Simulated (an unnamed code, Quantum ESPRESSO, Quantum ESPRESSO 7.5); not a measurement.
## Gate doping of 1T-TiS2, 1 layer

Aim: where the induced charge goes and how the bands change when 1T-TiS2, 1 layer is doped by a gate.

Method: plane-wave DFT, PBE, GBRV ultrasoft pseudopotentials (geometry by the unnamed code with PAW datasets; geometry under PBE), in Quantum ESPRESSO 7.5.

### Step 1. Set-up

The cell holds 3 atoms: 2 S and 1 Ti. Cell: a = 3.410 Å, b = 3.410 Å, c = 25.114 Å, α = 90.0°, β = 90.0°, γ = 120.0°. It derives from TiS2. Vacuum lies along c.

### Step 2. Geometry from the unnamed code

A relaxation in the unnamed code fixes the structure of this slab for the runs on it.

input.yaml reads:

```yaml
crystal:
  lattice:
    - [3.41, 0.0, 0.0]
    - [-1.705, 2.9531466269, 0.0]
    - [0.0, 0.0, 25.1138828923]
  atoms:
    - { symbol: S, position: [0.6666666667, 0.3333333333, 0.4380047501] }
    - { symbol: Ti, position: [0.0, 0.0, 0.5] }
    - { symbol: S, position: [0.3333333333, 0.6666666667, 0.5619952499] }
kpoints:
  mp_grid: { grid: [12, 12, 1] }
hamiltonian:
  xc: pbe
scf:
  occupations: { method: fermi_dirac, width: 0.05 }
  convergence: { dr2_threshold: 1.0e-08 }
efield:
  axis: 3
  dipole_correction: true
  ramp_position: 0.97
  ramp_width: 0.04
relax:
  f_tol: 0.01
  cell: { fix: [c, alpha, beta] }
output:
  write_potential: true
  write_density: true
  volumetric_format: npy
```

On the command line:

```
> dft run input.yaml --threads 4 --pin off --max-ram 8192MiB --backend cpu --events-out ev --progress --plain --runs-dir out
```

Numbers of over 12 decimals in the logs are rounded to 6 here.

The program printed:

```text
Warning: relax.cell: scf.convergence.dr2_threshold = 1e-8 eV is looser than the 3e-10 eV advised for a relaxation that steers and ends on the stress (1e-10 eV for each atom of the cell: 3). What an SCF threshold leaves in a stress goes as its square root, and in the free energy as the threshold itself, and one threshold admits the most on a small cell: [figures from the program's tests cut] Set scf.convergence.dr2_threshold to 3e-10 eV or tighter. The threshold is an SCF's pass mark: one that does not reach it within its budget of iterations ends unconverged, or closes short of it on a stop that the run arms, and scf.convergence.dr2_threshold's page says what that costs each kind of run
Engine: dft, aarch64-unknown-linux-gnu
Pseudopotentials: kind: paw
Pseudopotential: S, paw, valence charge 6, recommended cutoff 420 eV (normal), S.paw
Pseudopotential: Ti, paw, valence charge 12, recommended cutoff 420 eV (normal), Ti.paw
Functional definition: PBE
  parameter kappa = 0.804
  parameter beta = 0.066725
  exchange = pbe_x(kappa = kappa, mu = beta*pi^2/3)
  correlation = pbe_c(beta = beta)
Crystal: 3 atoms, lattice volume = 252.903 Å³
Basis set: ecut = 420 eV, 4943 PW (Γ), exchange–correlation on 48×48×360 points (8 copies of the dense FFT grid, shifted against one another)
Bands: 16, of which v1, the nominal top of the filled ones, is band 12 counted from 1 (11 counted from 0)
Symmetry: 6 space group operations
k-points: 19 of 144 (time reversal used)
Non-local potential: S, projectors of the file, l = 0: 2, l = 1: 2, l = 2: 2
Non-local potential: Ti, projectors of the file, l = 0: 3, l = 1: 2, l = 2: 3, l = 3: 1
PAW form: soft (Blöchl's): semilocal exchange-correlation on the pseudo side does not see the compensation charge
PAW one-centre angular grid: S, 110 points (default); XC on 64 Gauss nodes
PAW one-centre angular grid: Ti, 590 points (default); XC on 64 Gauss nodes
Initial density: superposition of atomic densities (neutral atoms: chi_scale 0, normalization atom), corrected by the library's trained network
Initial wavefunctions: pseudopotential atomic-orbital guess
Functional: x = pbe(κ = 0.804, μ = 0.219515), c = pbe(β = 0.066725)
SCF iter   1: F=—  HF=-4307.484144 eV  |F-HF|=—  |Δ(HF+E_count)|=         —  Δρ=1.02e-3  dr2=4.32e-3  ethr=1.77e-3  p=0.000 e·Å  D=5.08e-7 V/Å  ΔV_dip=-0.00 eV  dr2_dipole=1.62e-9  V_vac-E_F(+/−)=5.95/5.95 eV  ⟨swp⟩=8.1  Hψ=1946  notcnv=0
efield: sawtooth ramp at fractional position 0.9700 (set: `efield.ramp_position`, or a place that a band, a saddle search or an elastic batch's reference lends), width 0.0400; the density the first Hamiltonian is built on has a dipole p = 0.000 e·Å; the dipole correction subtracts the counter field D = 5.08e-7 V/Å, which shifts the + side's vacuum level by -0.00 eV against the − side's; the planar-averaged density in the ramp window peaks in size at 4.6e-7 e/Å³
preconditioner: auto → LDOS  [metal: Δε(μ)=0.108 eV  Ē_g=6.577 eV  σ=0.050 eV  W_gap=0.43  n_scr=14 (ndim 8)  ℏωp=9.3 eV  f_vac=0.726  D(μ)=0.72/eV (n_scr^D=4)  β→1.0]
SCF iter   2: F=—  HF=-4307.488101 eV  |F-HF|=—  |Δ(HF+E_count)|=   3.96e-3  Δρ=1.51e-3  dr2=1.58e-2  ethr=1.80e-5  p=-0.000 e·Å  D=-5.33e-6 V/Å  ΔV_dip=0.00 eV  dr2_dipole=1.90e-8  V_vac-E_F(+/−)=5.98/5.98 eV  ⟨swp⟩=3.3  Hψ=833  notcnv=0
SCF iter   3: F=—  HF=-4307.486597 eV  |F-HF|=—  |Δ(HF+E_count)|=   1.50e-3  Δρ=3.40e-4  dr2=7.34e-4  ethr=1.80e-5  p=0.000 e·Å  D=4.44e-6 V/Å  ΔV_dip=-0.00 eV  dr2_dipole=4.82e-10  V_vac-E_F(+/−)=5.91/5.91 eV  ⟨swp⟩=2.0  Hψ=494  notcnv=0
SCF iter   4: F=—  HF=-4307.486538 eV  |F-HF|=—  |Δ(HF+E_count)|=   5.89e-5  Δρ=5.16e-5  dr2=2.36e-5  ethr=3.06e-6  p=-0.000 e·Å  D=-1.26e-6 V/Å  ΔV_dip=0.00 eV  dr2_dipole=9.84e-11  V_vac-E_F(+/−)=5.91/5.91 eV  ⟨swp⟩=1.9  Hψ=345  notcnv=0
SCF iter   5: F=—  HF=-4307.486500 eV  |F-HF|=—  |Δ(HF+E_count)|=   3.83e-5  Δρ=1.84e-5  dr2=1.03e-6  ethr=9.85e-8  p=-0.000 e·Å  D=-7.81e-7 V/Å  ΔV_dip=0.00 eV  dr2_dipole=1.79e-12  V_vac-E_F(+/−)=5.92/5.92 eV  ⟨swp⟩=2.0  Hψ=456  notcnv=0
SCF iter   6: F=—  HF=-4307.486465 eV  |F-HF|=—  |Δ(HF+E_count)|=   3.43e-5  Δρ=3.27e-6  dr2=1.91e-8  ethr=4.30e-9  p=-0.000 e·Å  D=-8.64e-7 V/Å  ΔV_dip=0.00 eV  dr2_dipole=2.65e-13  V_vac-E_F(+/−)=5.92/5.92 eV  ⟨swp⟩=2.2  Hψ=468  notcnv=0
SCF iter   7: F=-4307.486466 eV  HF=-4307.486466 eV  |F-HF|=3.27e-8  |Δ(HF+E_count)|=   3.42e-7  Δρ=9.02e-7  dr2=1.61e-9  ethr=4.17e-11  p=-0.000 e·Å  D=-1.02e-6 V/Å  ΔV_dip=0.00 eV  dr2_dipole=2.74e-13  V_vac-E_F(+/−)=5.92/5.92 eV  ⟨swp⟩=9.6  Hψ=2019  notcnv=0
SCF 1 converged in 7 iterations: F = -4307.486466 eV  dr2 = 1.61e-9
  greatest PAW one-centre occupation: 0.999 electrons in one spin orbital (limit 2), on the Ti atom at site 1 (counted from 0), in its partial waves of l = 0
relax step   1: F+E_penalty+E_count = -4307.48646557 eV  Δ(F+E_penalty+E_count) = +0.000e0 eV  max|allowed force component| = 1.477e0 eV/Å  Δτ_max = 0.0000 Å  P = -1.734 GPa  Ω = 252.903 Å³  fix = [c, alpha, beta]  reactions: c -2.913 GPa  (7 SCF iters, accepted)
Crystal: 3 atoms, lattice volume = 257.432 Å³
Basis set: ecut = 420 eV, 5003 PW (Γ), exchange–correlation on 48×48×360 points (8 copies of the dense FFT grid, shifted against one another)
Initial density: handed on by an earlier stage of this run
Initial wavefunctions: those handed on with the density
iter 1 solved again at ethr=8.33e-4 eV; its pass at ethr=3.10e-3 eV (dr2=2.00e-1 eV) is discarded
SCF iter   1: F=—  HF=-4307.704833 eV  |F-HF|=—  |Δ(HF+E_count)|=         —  Δρ=6.01e-3  dr2=2.39e-1  ethr=8.33e-4  p=-0.000 e·Å  D=-1.03e-6 V/Å  ΔV_dip=0.00 eV  dr2_dipole=4.47e-11  V_vac-E_F(+/−)=5.92/5.92 eV  ⟨swp⟩=1.4  Hψ=2424  notcnv=0
efield: sawtooth ramp at fractional position 0.9700 (set: `efield.ramp_position`, or a place that a band, a saddle search or an elastic batch's reference lends), width 0.0400; the density the first Hamiltonian is built on has a dipole p = -0.000 e·Å; the dipole correction subtracts the counter field D = -1.03e-6 V/Å, which shifts the + side's vacuum level by +0.00 eV against the − side's; the planar-averaged density in the ramp window peaks in size at 1.9e-6 e/Å³
eigensolver tolerance schedule calibrated: the retry pair's looser diagonalisation under-reported the residual by θ = 0.16 (0.28/decade); ethr = c·dr2/N_el runs at the constant in force after the calibration composes with the one it found (an armed cap, an earlier calibration), c = 1.2e-2
[...]
SCF iter   5: F=—  HF=-4307.693153 eV  |F-HF|=—  |Δ(HF+E_count)|=   4.92e-5  Δρ=2.21e-5  dr2=1.34e-6  ethr=1.82e-7  p=-0.000 e·Å  D=-2.65e-6 V/Å  ΔV_dip=0.00 eV  dr2_dipole=1.84e-10  V_vac-E_F(+/−)=5.81/5.81 eV  ⟨swp⟩=2.9  Hψ=610  notcnv=0
SCF iter   6: F=—  HF=-4307.693109 eV  |F-HF|=—  |Δ(HF+E_count)|=   4.44e-5  Δρ=6.58e-6  dr2=1.23e-7  ethr=5.58e-9  p=0.000 e·Å  D=1.99e-6 V/Å  ΔV_dip=-0.00 eV  dr2_dipole=5.21e-10  V_vac-E_F(+/−)=5.81/5.81 eV  ⟨swp⟩=2.4  Hψ=510  notcnv=0
SCF iter   7: F=-4307.693109 eV  HF=-4307.693109 eV  |F-HF|=4.56e-9  |Δ(HF+E_count)|=   5.79e-8  Δρ=9.98e-7  dr2=5.27e-9  ethr=4.17e-11  p=-0.000 e·Å  D=-4.59e-6 V/Å  ΔV_dip=0.00 eV  dr2_dipole=8.19e-10  V_vac-E_F(+/−)=5.81/5.81 eV  ⟨swp⟩=8.2  Hψ=2227  notcnv=0
SCF 3 converged in 7 iterations: F = -4307.693109 eV  dr2 = 5.27e-9
relax step   3: F+E_penalty+E_count = -4307.69310915 eV  Δ(F+E_penalty+E_count) = -2.579e-2 eV  max|allowed force component| = 4.220e-2 eV/Å  Δτ_max = 0.0544 Å  P = -0.124 GPa  Ω = 255.013 Å³  energy of the carried Pulay correction = -2.360e-5 eV  fix = [c, alpha, beta]  reactions: c -0.075 GPa  (7 SCF iters, accepted)
[...]
relax step   4: F+E_penalty+E_count = -4307.69375145 eV  Δ(F+E_penalty+E_count) = -6.423e-4 eV  max|allowed force component| = 7.614e-3 eV/Å  Δτ_max = 0.0002 Å  P = -0.034 GPa  Ω = 253.945 Å³  energy of the carried Pulay correction = -1.168e-5 eV  fix = [c, alpha, beta]  reactions: c -0.014 GPa  (6 SCF iters, accepted)
Initial wavefunctions: pseudopotential atomic-orbital guess (no wavefunctions were taken with the density)
iter 1 solved again at ethr=8.17e-7 eV; its pass at ethr=3.10e-3 eV (dr2=1.96e-4 eV) is discarded
SCF iter   1: F=—  HF=-4307.693557 eV  |F-HF|=—  |Δ(HF+E_count)|=         —  Δρ=2.24e-5  dr2=3.28e-8  ethr=8.17e-7  p=-0.000 e·Å  D=-2.34e-6 V/Å  ΔV_dip=0.00 eV  dr2_dipole=1.70e-10  V_vac-E_F(+/−)=5.80/5.80 eV  ⟨swp⟩=3.8  Hψ=2891  notcnv=0
efield: sawtooth ramp at fractional position 0.9700 (set: `efield.ramp_position`, or a place that a band, a saddle search or an elastic batch's reference lends), width 0.0400; the density the first Hamiltonian is built on has a dipole p = -0.000 e·Å; the dipole correction subtracts the counter field D = -2.34e-6 V/Å, which shifts the + side's vacuum level by +0.00 eV against the − side's; the planar-averaged density in the ramp window peaks in size at 1.9e-6 e/Å³
eigensolver tolerance schedule: the retry pair's looser diagonalisation over-reported the residual by 5969.66 of it (diagonalisation noise at an unbounded share of the residual, at the tolerance the schedule requests for it); recorded, not acted on — ethr = c·dr2/N_el stays at c = 1.0e-1
preconditioner: auto → LDOS  [insulator: Δε(μ)=0.392 eV  Ē_g=6.879 eV  σ=0.050 eV  W_gap=0.54  n_scr=14 (ndim 8)  ℏωp=9.3 eV  f_vac=0.736  D(μ)=0.40/eV (n_scr^D=4)  ε∞_Penn≈2.8  β→1.0]
SCF iter   2: F=—  HF=-4307.693764 eV  |F-HF|=—  |Δ(HF+E_count)|=   2.07e-4  Δρ=2.33e-6  dr2=2.17e-8  ethr=1.37e-10  p=0.000 e·Å  D=3.36e-6 V/Å  ΔV_dip=-0.00 eV  dr2_dipole=9.07e-10  V_vac-E_F(+/−)=5.80/5.80 eV  ⟨swp⟩=4.2  Hψ=843  notcnv=0
SCF iter   3: F=—  HF=-4307.693761 eV  |F-HF|=—  |Δ(HF+E_count)|=   3.22e-6  Δρ=1.25e-6  dr2=1.13e-8  ethr=9.03e-11  p=-0.000 e·Å  D=-4.51e-6 V/Å  ΔV_dip=0.00 eV  dr2_dipole=9.46e-10  V_vac-E_F(+/−)=5.80/5.80 eV  ⟨swp⟩=3.3  Hψ=629  notcnv=0
SCF iter   4: F=-4307.693764 eV  HF=-4307.693764 eV  |F-HF|=4.50e-7  |Δ(HF+E_count)|=   2.76e-6  Δρ=6.72e-7  dr2=1.18e-9  ethr=4.17e-11  p=-0.000 e·Å  D=-5.28e-7 V/Å  ΔV_dip=0.00 eV  dr2_dipole=9.05e-13  V_vac-E_F(+/−)=5.80/5.80 eV  ⟨swp⟩=11.6  Hψ=2144  notcnv=0
SCF 5 converged in 4 iterations: F = -4307.693764 eV  dr2 = 1.18e-9
relax step   5: F+E_penalty+E_count = -4307.69376398 eV  Δ(F+E_penalty+E_count) = -1.253e-5 eV  max|allowed force component| = 7.639e-3 eV/Å  Δτ_max = 0.0000 Å  P = -0.033 GPa  Ω = 253.945 Å³  fix = [c, alpha, beta]  reactions: c -0.014 GPa  stress off target by 4.34e-2 GPa on what of the cell is left free  SCF on the basis re-selected at this cell (its energy is not comparable with the rows above)  (4 SCF iters)
basis re-selected at this cell: Δ(F+E_penalty+E_count) = -1.253e-5 eV, ΔP = +0.000 GPa vs the last step (what re-selecting the basis moved, of the pressure what is left beyond the Pulay correction that the steps carried, after the strain that the cell walked since its last selection, with what the two solves' SCF thresholds leave and, on support functions, any second-order correction that the steps lacked; it is no m [...]
WARN: The input density's exchange-correlation potential varies sharply where the density is thin. Do not read a vacuum level from v_tot or v_xc, or from such a field of the output density. On a cell that repeats whose density bears no net charge and no dipole along the vacuum's axis use v_es (v_loc + v_h of the components); under efield.dipole_correction with no amplitude use v_es + v_field, which holds any external [...]
SCF converged after 4 iterations
Free energy (F): -4307.693764 eV
Harris-Foulkes:  -4307.693764 eV  (|F-HF|=4.50e-7)
Internal energy: -4307.690318 eV  (E = F + TS)
E sigma→0 (E₀):  -4307.692041 eV
Entropy (-TS):   -0.003446 eV (-1.149 meV/atom)
Fermi energy:    -2.725129 eV
Dipole field:    D = -0.000002 V/Å  (p = -0.000002 e·Å, saw-weighted, corrected)
Work function:   Φ+ = 5.7994 eV   Φ− = 5.7994 eV
Levels:          The Fermi level and band energies are counted from a zero that moves with the ramp; work functions are not
--- Per-component energies (eV) ---
  E_band       = -467.222355
  E_kinetic    = 484.527142
  E_local      = -16594.351260  (includes V_loc(G=0)·N_el)
  E_nonlocal   = 62.584525
  E_hartree    = 8027.830622
  E_xc         = -292.099225
  E_vxc        = -297.284681  (∫ρ·V_xc dr)
  E_paw        = -2246.700750  (= ΣΔE_a)
  E_vpaw       = -178.360033  (= ΣTr[D̂ρ^β])
  E_aug_tail   = 0.000133  (compensation charges beyond the density's cutoff)
  E_efield     = 0.000000  (sawtooth field / dipole correction)
  E_vefield    = 0.000010  (∫n·V_field dr)
  E_ewald      = 6250.518495
  E_smearing   = -0.003446  (= −TS)
  E_closure    = 0.000000  (closes the sum)
  Σ components = -4307.693764   (vs F -4307.693764, Δ=0.00e0)
--- Forces (eV/Å), atoms counted from 1 ---
  atom   1  S      0.00000000     0.00000000     0.00763889
  atom   2  Ti     0.00000000     0.00000000    -0.00002192
  atom   3  S      0.00000000     0.00000000    -0.00761608
  max |Σ_I F_I| component: 8.89e-7 eV/Å
--- Stress (GPa, compression-positive) ---
       -0.043357       0.000000       0.000000
        0.000000      -0.043357       0.000000
        0.000000       0.000000      -0.013571
  P = ⅓ Tr σ = -0.0334 GPa (-0.334 kbar)
--- Band table (eV; the first three rows and the last of 19) ---
  k-point 0: bands = [... 8 lower, -5.4908, -4.1199, -2.7171, -2.7171, -2.2815, -2.2815, -1.6338, 0.8801]
  k-point 1: bands = [... 8 lower, -5.4620, -3.9169, -3.4086, -3.1096, -2.1116, -1.9045, -1.4781, 0.5869]
  k-point 2: bands = [... 8 lower, -5.3943, -4.5173, -3.6709, -3.5886, -2.1686, -1.4890, -1.2086, 0.1667]
  k-point 18: bands = [... 8 lower, -6.7343, -5.3489, -5.1091, -5.1091, -1.6127, -1.1255, -1.1255, 0.4750]
--- Relaxed structure (4 steps of the walk, 4 accepted, 1 SCFs on fresh bases) ---
  F+E_penalty+E_count = -4307.69376398 eV   max|allowed force component| = 7.639e-3 eV/Å   (the final SCF, on the basis selected at the relaxed cell)
  cell:  # Å, volume = 253.9447 Å³
    - [3.417019, 5.194759155107051e-19, 0]
    - [-1.708509, 2.959225, 0]
    - [0, 0, 25.1138828923]
  atoms:
    - { symbol: S, position: [0.666667, 0.333333, 0.443489] }
    - { symbol: Ti, position: [0, 0, 0.500000] }
    - { symbol: S, position: [0.333333, 0.666667, 0.556511] }
```

Elapsed: 8.5 s, on 4 threads of Arm Neoverse V2, shared host; peak memory 0.51 GiB.

Step by step:

```
step  energy less that of the first step (eV)  largest force component (eV/Å)  pressure (GPa)  volume (Å³)
   1                                   0.0000                          1.4766           -1.73       252.90
   2                                  -0.1809                          0.5313            0.46       257.43
   3                                  -0.2066                          0.0422           -0.12       255.01
   4                                  -0.2073                          0.0076           -0.03       253.94
  5*                                  -0.2073                          0.0076           -0.03       253.94
```

Relaxation steps marked * repeat the geometry before them on a plane-wave basis chosen anew for their cell, so energy and pressure can jump there.

```
cell as run  before  after  change
      a (Å)   3.410  3.417  +0.2 %
      b (Å)   3.410  3.417  +0.2 %
```

The atoms that moved most (Å, along periodic axes as changes of fractional coordinates times the final cell, across vacuum about the mean position):

```
atom     dx     dy      dz  length
  S3  0.000  0.000  -0.138   0.138
  S1  0.000  0.000   0.138   0.138
```

The relaxed structure:

```cif
data_structure
_symmetry_space_group_name_H-M 'P 1'
_symmetry_Int_Tables_number 1
_cell_length_a 3.4170
_cell_length_b 3.4170
_cell_length_c 25.1139
_cell_angle_alpha 90.000
_cell_angle_beta 90.000
_cell_angle_gamma 120.000
_cell_volume 253.94
loop_
_atom_site_label
_atom_site_type_symbol
_atom_site_fract_x
_atom_site_fract_y
_atom_site_fract_z
_atom_site_occupancy
S1 S 0.66667 0.33333 0.44349 1
Ti2 Ti 0.00000 0.00000 0.50000 1
S3 S 0.33333 0.66667 0.55651 1
```

Read from the output:

| Property | Result |
| --- | --- |
| free energy | -4307.6938 eV |
| energy at zero smearing | -4307.6920 eV |
| smearing term TS | 0.003446 eV |
| Fermi energy | -2.725 eV |
| gap by band count | 0.07034 eV |
| symmetry operations | 6 |
| work function of the upper face | 5.799 eV |
| work function of the lower face | 5.799 eV |
| dipole along the normal | -2.33e-6 e·Å |

[end of part 1 of 8]

[Logs are printed without paths, hosts, clocks, repeated set-up lines and the standing remarks that a program may print on its own settings, such as how far it seeks lower states.]

[Hosts, paths, dates, database ids (printed as entryN), source tags and the programs' standing remarks are cut or masked in the printed files.]

[Maps of the electrostatic potential energy from the unnamed code leave out the sawtooth potential of an applied field or a dipole correction, so their vacuum need not be flat; planar profiles and work functions include it.]
